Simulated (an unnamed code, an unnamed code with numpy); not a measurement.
## SiGe7 (alloy, x = 0.875, one random ordering in a cell of 16 atoms, cell built by hand): Seebeck coefficient, 300 K against p-type doping, fitted and tested on a withheld row

The structure was built from a prototype and need not be the compound's stable phase.

System: SiGe7 (alloy, x = 0.875, one random ordering in a cell of 16 atoms, cell built by hand), 7 Ge and 1 Si in the cell, space group Amm2. Cell as run: a = 3.989, b = 6.906, c = 6.906 Å, angles 70.6, 90.0, 90.0°, 8 atoms.

Method: DFT r2SCAN, scalar-relativistic, plane waves, PAW; PAW set soft_1 (unnamed code). Settings shared by all rows: cutoff 500 eV. Semilocal functionals usually give gaps that are too small, and light masses that are too light along with them. Spin–orbit coupling is left out, which can shift and split bands of the heavier elements.

Boltzmann transport in rigid bands with a constant relaxation time, without phonon drag. Mean of the diagonal.

Computed values, one withheld:

| p-type doping (cm⁻³) | Seebeck coefficient, 300 K (μV/K) |
| --- | --- |
| 1.000e17 | 662.8 |
| 1.000e18 | ? |
| 3.000e18 | 370.7 |
| 1.000e19 | 268.6 |
| 1.000e20 | 100.4 |
| 3.000e20 | 70.9 |
| 1.000e21 | 27.6 |

What Seebeck coefficient, 300 K should the row at p-type doping = 1.000e18 cm⁻³ hold? Fit a suitable law to the other rows.

**Law.** For a non-degenerate semiconductor the Seebeck coefficient moves by (k/e) ln 10 = 198 μV/K for each decade of carriers, a straight line in log10 n. Only rows with |S| over 200 μV/K (a picked bound, near the onset of degeneracy) and past any maximum of |S| are used. In symbols, S = c0 + c1 log10 n, with Seebeck coefficient, 300 K in μV/K.

**Fit.** Least squares on 3 rows: the means are 18.159 for log10 n and 434.033 for the value; the sums about the means are Sxx = 2.15169 and Sxy = -424.41. So c1 = Sxy/Sxx = -197.245 and c0 = 434.033 − c1 × 18.159 = 4015.81.

| p-type doping (cm⁻³) | log10 n | computed | fit | computed − fit |
| --- | --- | --- | --- | --- |
| 1.000e17 | 17 | 662.8 | 662.64 | 0.15 |
| 3.000e18 | 18.477 | 370.7 | 371.31 | -0.61 |
| 1.000e19 | 19 | 268.6 | 268.15 | 0.45 |

The slope is -197 μV/K a decade, 99 % of the non-degenerate 198.

**Prediction.** At p-type doping = 1.000e18 cm⁻³, log10 n = 18, so the law predicts 465.40 μV/K. The computed value is 464.9 μV/K, 0.50 below the prediction (0.1 % of it). The row lies between fitted rows, so this is an interpolation.

Wall times in the study that this comes from, which may hold more runs than are used here (unnamed code, r2SCAN, SiGe7, 8 atoms, cutoff 500 eV), all on 4 threads of Intel Xeon at 2.50GHz (Skylake/Cascade Lake), shared host:

| run | k-mesh | dense mesh | runs | wall time |
| --- | --- | --- | --- | --- |
| SCF | 4×4×4 | – | 1 | 35 s |
| cell relaxation | 8×6×6 | – | 2 | 3.5 to 6.4 min each |
| SCF, dense-mesh levels and bands, from a saved state | 8×6×6 | 12×8×8 | 1 | 2.6 min |
| SCF and states at listed k-points, from a saved state | 8×6×6 | – | 1 | 2.2 min |

Each time is that of one step. Some steps read the files of earlier runs, which need not all be listed here.

[Hosts, paths, dates, database ids (printed as entryN), source tags and the programs' standing remarks are cut or masked in the printed files.]
